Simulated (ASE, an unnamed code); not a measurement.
# Random fluorite-type alloy of CaF2 and CdF2 (96 atoms): cheaper and dearer calculations compared, part 3 of 3

One fixed geometry of random fluorite-type alloy of CaF2 and CdF2 (96 atoms) is solved on a ladder of settings. A setting counts as converged where the r.m.s. difference of forces stays under 1 % of the r.m.s. force.

unnamed code; Kohn-Sham DFT, PBE, PAW (set soft_2), plane waves.

The cell: 12 Ca, 64 F and 20 Cd. The host structure and its lattice constant were typed by rule, without a check against the phase diagram. Only the Γ point is sampled, in a cell whose shortest periodic width is 11 Å.

So far. Step 7 (Another try, on a changed input): The fault in the input: a value that the key doesn't take (magnetization.spin_polarized = 2.5). The fix is to take out magnetization.spin_polarized. Step 8 (Other settings): Forces differ from the reference by 4.8 meV/Å r.m.s., 0.58 % of their size; the pressure by -0.23 GPa and the gap by +0.017 eV.

### Step 10. What the reference run shows (continued)

Valence density in the ac plane at fractional y = 0.003, with atoms of Ca and Cd within 0.2 Å of it. It is the smooth field of the valence electrons, not physical close to the nuclei.

Values in e/Å³, 13 rows by 16 columns, each cell a mean:
```
 3  0  0  0  0  0  0  6  7  1  0  0  0  0  0  2
 0  0  0  0  0  0  0  0  0  0  0  0  0  0  0  0
 0  0  0  2  3  0  0  0  0  0  0  5  7  1  0  0
 0  0  0  3  4  1  0  0  0  0  0  9 11  1  0  0
 0  0  0  0  0  0  0  0  0  0  0  0  0  0  0  0
 4  1  0  0  0  0  0  3  4  0  0  0  0  0  0  2
15  2  0  0  0  0  1 10 13  1  0  0  0  0  0  8
 1  0  0  0  0  0  0  1  1  0  0  0  0  0  0  1
 0  0  0  0  1  0  0  0  0  0  0  1  1  0  0  0
 0  0  0  3  5  1  0  0  0  0  1 11 12  1  0  0
 0  0  0  1  2  0  0  0  0  0  0  4  5  0  0  0
 0  0  0  0  0  0  0  0  0  0  0  0  0  0  0  0
 4  1  0  0  0  0  0  8 11  1  0  0  0  0  0  3
```
Columns run along a (10.8 Å), rows up along c (10.8 Å). Atoms in or near the plane, at fractional coordinates: Ca at (0.00, 0.99), Ca at (0.25, 0.24), Cd at (0.01, 0.50), Ca at (0.25, 0.76), Cd at (0.50, 0.00), Cd at (0.74, 0.24), Cd at (0.50, 0.50), Cd at (0.75, 0.75).

Mean Löwdin charges: Ca +1.74, Cd +1.55, F -0.73 e (they miss 0.55 % of the electrons, so they add up to more than the cell's charge). The charge on F changes by +0.016 e for each Cd neighbour that takes the place of another kind, on average. Mean Bader charges: Ca +1.65, Cd +1.47, F -0.77 e.

### Step 11. Structure statistics

These statistics describe the geometry on which the runs were made.

Density 5.15 g/cm³, 13.25 Å³ an atom.

Pair distribution functions g(r), in bins of 0.2 Å:

```
r (Å)  total   F-F  F-Cd  F-Ca  Cd-Cd  Cd-Ca  Ca-Ca
 1.90   0.03  0.00  0.00  0.18   0.00   0.00   0.00
 2.10   0.68  0.00  1.30  1.88   0.00   0.00   0.00
 2.30   2.92  0.09  6.87  5.84   0.00   0.00   0.00
 2.50   1.99  1.36  3.12  3.12   0.00   0.00   0.00
 2.70   1.72  3.51  0.23  0.56   0.00   0.00   0.00
 2.90   0.65  1.46  0.00  0.00   0.00   0.00   0.00
 3.10   0.02  0.05  0.00  0.00   0.00   0.00   0.00
 3.30   0.00  0.00  0.00  0.00   0.00   0.00   0.00
 3.50   0.16  0.31  0.00  0.00   0.00   0.00   1.10
 3.70   1.69  2.54  0.00  0.00   5.09   5.36   3.54
 3.90   2.06  2.83  0.00  0.00   7.21   7.27   6.52
 4.10   0.45  0.78  0.07  0.04   0.31   0.90   0.85
 4.30   0.95  0.03  1.90  2.46   0.00   0.00   0.00
 4.50   2.78  0.71  5.88  4.96   0.00   0.00   0.00
 4.70   1.48  1.65  1.53  1.94   0.00   0.00   0.00
 4.90   0.22  0.47  0.03  0.03   0.00   0.00   0.00
 5.10   0.08  0.16  0.00  0.00   0.09   0.16   0.00
 5.30   0.43  0.62  0.00  0.00   1.33   1.41   1.25
 5.50   0.51  0.70  0.03  0.09   1.35   1.98   0.92
 5.70   0.61  0.33  0.99  1.01   0.16   0.20   0.22
 5.90   2.22  1.62  3.37  3.38   0.00   0.00   0.00
 6.10   1.63  2.67  1.03  0.93   0.00   0.00   0.00
 6.30   0.44  0.91  0.03  0.05   0.06   0.16   0.35
 6.50   1.00  1.49  0.00  0.00   3.20   2.93   2.96
 6.70   1.58  2.19  0.13  0.19   4.82   4.72   5.19
 6.90   1.10  0.45  1.95  1.76   0.65   0.63   0.45
 7.10   1.16  0.00  2.65  2.50   0.00   0.00   0.00
 7.30   0.24  0.05  0.38  0.65   0.05   0.04   0.00
```

Bonds by pair of elements; cutoffs follow the first minimum of g(r), held within bounds set by covalent radii, and pairs that aren't listed don't count as bonded:

```
pair A-B  cutoff (Å)  bonds  mean length (Å)  spread (Å)  shortest (Å)  B about A  A about B
    F-Cd        2.91    160             2.35       0.118          2.04        2.5          8
    F-Ca        3.08     96             2.35       0.147          1.92        1.5          8
```

How many atoms have how many bonded neighbours:

```
element  mean   4   8
     Ca     8   0  12
     Cd     8   0  20
      F     4  64   0
```

First main peaks of g(r), for some of the pairs, lie near 2.69 Å (F-F), 2.35 Å (F-Cd), 2.32 Å (F-Ca), 3.82 Å (Cd-Cd), 3.83 Å (Cd-Ca) and 3.85 Å (Ca-Ca). With the cutoffs above, all Ca atoms have 8, all Cd atoms have 8 and all F atoms have 4 bonded neighbours.

Local excerpt of 9 atoms (numbers count through the whole input) about Ca28, which bears the longest force; x, y, z are measured from there.

```
atom      x      y      z  distance (Å)  bonds  Löwdin charge (e)     Fx     Fy  Fz (eV/Å)
Ca28   0.00   0.00   0.00          0.00      8               1.74  -2.90   1.91      -2.59
 F36   1.14  -1.01   1.17          1.92      4              -0.73   2.03  -2.70       2.09
 F29   1.22   1.43   1.05          2.15      4              -0.75   0.29   0.86       0.70
 F80  -1.49  -1.16   1.28          2.28      4              -0.74   0.77  -0.98      -0.53
 F26   1.35  -1.24  -1.48          2.36      4              -0.72  -0.67   0.62      -0.43
 F75  -1.56   1.30   1.25          2.38      4              -0.74   1.41   1.49      -1.00
 F78  -1.55  -1.29  -1.39          2.45      4              -0.72   0.53   0.07      -0.57
 F33   1.24   1.60  -1.60          2.58      4              -0.75   0.29  -0.78       0.02
 F83  -1.45   1.48  -1.63          2.64      4              -0.73  -0.54  -0.18       0.49
```

The column of bonds counts only the pairs F-Cd within 2.91 Å, F-Ca within 3.08 Å; other neighbours, such as metal atoms beside each other in a compound, aren't counted, and periodic images can show an atom twice.

### Step 12. What came out

```yaml
free_energy_per_atom: -2486.5841 eV/atom
density: 5.15 g/cm³
pressure: 7.133 GPa
r_m_s_force_component: 0.8303 eV/Å
spacing_of_highest_filled_and_lowest_empty_level: 3.284 eV
wall_time_of_the_6_dft_runs: 8.8 min
```

What this shows: Tightening the reference moves its forces by 0.070 % with a cutoff of 600 eV, within the tolerance. No finished run tests a denser k-mesh on its own, so convergence there is open. Of the other numerical variants, support functions medium (0.092 %) and cutoff 350 eV (0.75 %) stay within 1 % of the reference. The change to norm-conserving potentials (1320 eV) moves the forces by 3.2 meV/Å r.m.s. (0.39 %). Left aside here: hamiltonian.pseudopotentials.accuracy = "standard" and hamiltonian.pseudopotentials.kind = "nc" (4.8 meV/Å). At 96 atoms the run with support functions medium takes roughly 1.7 times the time of plane waves (whose run also made extra analyses, so the like-for-like ratio is larger), in 13 SCF cycles against 9. In energy the support functions at preset levels lie below plane waves at 420 eV. Their grid holds more waves than that cutoff, so part of the difference is likely the reference's own basis error.

Filled and empty levels are parted by 3.28 eV at Γ alone; the mesh holds the band edges only if they fold onto it, so the gap at this level can be narrower or closed, while semilocal functionals tend to narrow gaps against experiment. With the cutoffs above, all Ca atoms have 8, all Cd atoms have 8 and all F atoms have 4 bonded neighbours.

Caveats: The geometry was built by rule, was displaced at random and isn't relaxed at this level: its force components are 0.83 eV/Å r.m.s. The pressure of 7.1 GPa belongs to a cell and atoms that aren't relaxed at this level.

Measured cost of this study's runs, whether or not they are used above (Ca3Cd5F16, 96 atoms), on shared hosts:

| program | run | level | k-mesh | cutoff | hardware | wall time |
| --- | --- | --- | --- | --- | --- | --- |
| ASE | building the cell | – | – | – | 1 thread of Intel Xeon at 2.80GHz (Skylake/Cascade Lake) | 1.7 s |
| unnamed code | SCF and DOS | PBE | 1×1×1 | 420 eV | 8 threads of Arm Neoverse V1 | 92 s |
| unnamed code | SCF and DOS | PBE, medium-accuracy support functions | 1×1×1 | 631 eV | 8 threads of Arm Neoverse V1 | 2.5 min |
| unnamed code | SCF and DOS | PBE | 1×1×1 | 600 eV | 8 threads of Arm Neoverse V1 | 32 s |
| unnamed code | SCF and DOS | PBE | 1×1×1 | 350 eV | 8 threads of Arm Neoverse V1 | 16 s |
| unnamed code | SCF and DOS | PBE | 1×1×1 | 1320 eV | 8 threads of Arm Neoverse V1 | 1.9 min |
| unnamed code | SCF and DOS | PBE | 1×1×1 | 1387.8 eV | 8 threads of Arm Neoverse V1 | 2 min |

[Logs are printed without paths, hosts, clocks, repeated set-up lines and the standing remarks that a program may print on its own settings, such as how far it seeks lower states.]

[Hosts, paths, dates, database ids (printed as entryN), source tags and the programs' standing remarks are cut or masked in the printed files.]
